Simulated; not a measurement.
# A thicker film of KBr (001) from two thinner ones

In a field along its normal an insulating film takes a dipole p. Written as a length, p/(ε₀AE), it should grow by 1 − 1/ε for each ångström added.

How it was computed: unnamed code, plane waves with PAW datasets (the program's set soft_2), PBEsol; rocksalt films relaxed at a bulk in-plane lattice constant near the measured one, then held in weak fields of both signs with a dipole correction (A is the cell's area, E the outer field).

```tsv
run	distance between the outer atoms (Å)	p/(ε₀AE) (Å)
3 units	6.554	6.239
5 units	13.098	10.265
8 units	22.907	?
```

**Question.** What value belongs in the row marked “?”, and how far can the other rows tell?

Two rows fix a line: slope = (10.265 − 6.239) / (13.098 − 6.554) = 0.6152, intercept 2.2070. That slope means ε = 1/(1 − 0.6152) = 2.60. At 22.907 it gives 0.6152 × 22.907 + 2.2070 = 16.299 Å, beyond the rows fitted. Rounding of the rows alone allows about ±0.003 Å there; two rows can't show whether the line holds.

The run itself gives 16.306 Å: a miss of +0.007 Å, or 0.0 % of the value. The length is met to within 1 %, though ε is more sensitive than the length: the two thickest films give ε = 2.60.

**Limits.** This is the electronic response alone. A unit is one step of the cut along the normal (a plane, a pair of planes or a cell), and the layers relax along it, away from their bulk spacing where the functional's lattice constant differs from the one held.

Wall times in the study that this comes from, which may hold more runs than are used here (PBEsol, KBr, k-mesh 6×6×1, cutoff 420 eV), all on 4 threads of Arm Neoverse V1, shared host:

| run | atoms | runs | wall time |
| --- | --- | --- | --- |
| relaxation of atoms | 6 | 3 | 13 to 14 s each |
| SCF | 6 | 3 | 5.2 to 5.9 s each |
| relaxation of atoms | 10 | 3 | 25 to 29 s each |
| SCF | 10 | 3 | 12 to 13 s each |
| relaxation of atoms | 16 | 3 | 67 to 76 s each |
| SCF and DOS | 16 | 1 | 31 s |
| SCF | 16 | 2 | 34 s each |

[Logs are printed without paths, hosts, clocks, repeated set-up lines and the standing remarks that a program may print on its own settings, such as how far it seeks lower states.]
